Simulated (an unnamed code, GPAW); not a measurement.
## 1T-CdBrI monolayer: dipole along the normal against field, fitted and tested on a withheld row

System: 1T-CdBrI monolayer, 1 I, 1 Cd and 1 Br in the cell. Cell as run: a = 4.211, b = 4.211, c = 19.267 Å, angles 90.0, 90.0, 120.0°, 3 atoms.

Method: unnamed-code plane waves; layer without images along its normal, relaxation of atoms and in-plane cell; induced dipole against applied field (GPAW 26.7.0 and the unnamed code). Settings shared by all rows: cutoff 400 eV. The levels nearest the Fermi level on the mesh lie 2.55 eV apart, so the slab is gapped there: the smearing puts the Fermi level inside the gap, and from either face the ionisation energy is the work function plus 1.5 eV. Both are Kohn-Sham levels on the mesh, and semilocal gaps are too small, so the affinity tends to come out too large and the ionisation energy too small. The layer's cell and atoms come from the relaxation; spin-orbit coupling and temperature are left out.

The table, with one value held back:

```
field (V/Å)  dipole along the normal (e·Å)
       -0.2                        -0.1108
       -0.1                        -0.0687
      -0.05                        -0.0477
          0                        -0.0265
       0.05                        -0.0055
        0.1                         0.0155
        0.2                              ?
        0.3                         0.0999
```

Q: Choose a law, fit it, and give the withheld dipole along the normal (field = 0.2 V/Å).

**Law.** In a weak field the induced dipole is proportional to the field, so the points should lie on a straight line whose intercept is the permanent dipole. In symbols, p = c0 + c1 F, with dipole along the normal in e·Å.

**Fit.** Least squares on 7 rows: the means are 0.0142857 for F and -0.0205429 for the value; the sums about the means are Sxx = 0.153571 and Sxy = 0.0647143. So c1 = Sxy/Sxx = 0.421395 and c0 = -0.0205429 − c1 × 0.0142857 = -0.026563.

| field (V/Å) | computed | fit | computed − fit |
| --- | --- | --- | --- |
| -0.2 | -0.1108 | -0.11084 | 0.00004 |
| -0.1 | -0.0687 | -0.06870 | 0.00000 |
| -0.05 | -0.0477 | -0.04763 | -0.00007 |
| 0 | -0.0265 | -0.02656 | 0.00006 |
| 0.05 | -0.0055 | -0.00549 | -0.00001 |
| 0.1 | 0.0155 | 0.01558 | -0.00008 |
| 0.3 | 0.0999 | 0.09986 | 0.00004 |

The slope, 0.421 e Å²/V, is the response of the cell; times 14.40 eV Å it is a polarisability volume α of 6.07 Å³. Over the cell's area of 15.36 Å², 4πα/A = 4.97 Å, which in a slab model is d (1 − 1/ε).

**Prediction.** At field = 0.2 V/Å the law predicts 0.05772 e·Å. The computed value is 0.0577 e·Å, within one unit of its last digit of the prediction. The row lies between fitted rows, so this is an interpolation. The miss is of the size of the rounding of the printed values.

Wall times in the study that this comes from, which may hold more runs than are used here (GPAW, whole script, PBE, CdIBr, 3 atoms, k-mesh 9×9, cutoff 400 eV): 8 runs, 11 to 24 s each, on 1 thread of AMD EPYC 9R14 (Zen 4), shared host.

[Logs are printed without paths, hosts, clocks, repeated set-up lines and the standing remarks that a program may print on its own settings, such as how far it seeks lower states.]

[Hosts, paths, dates, database ids (printed as entryN), source tags and the programs' standing remarks are cut or masked in the printed files.]
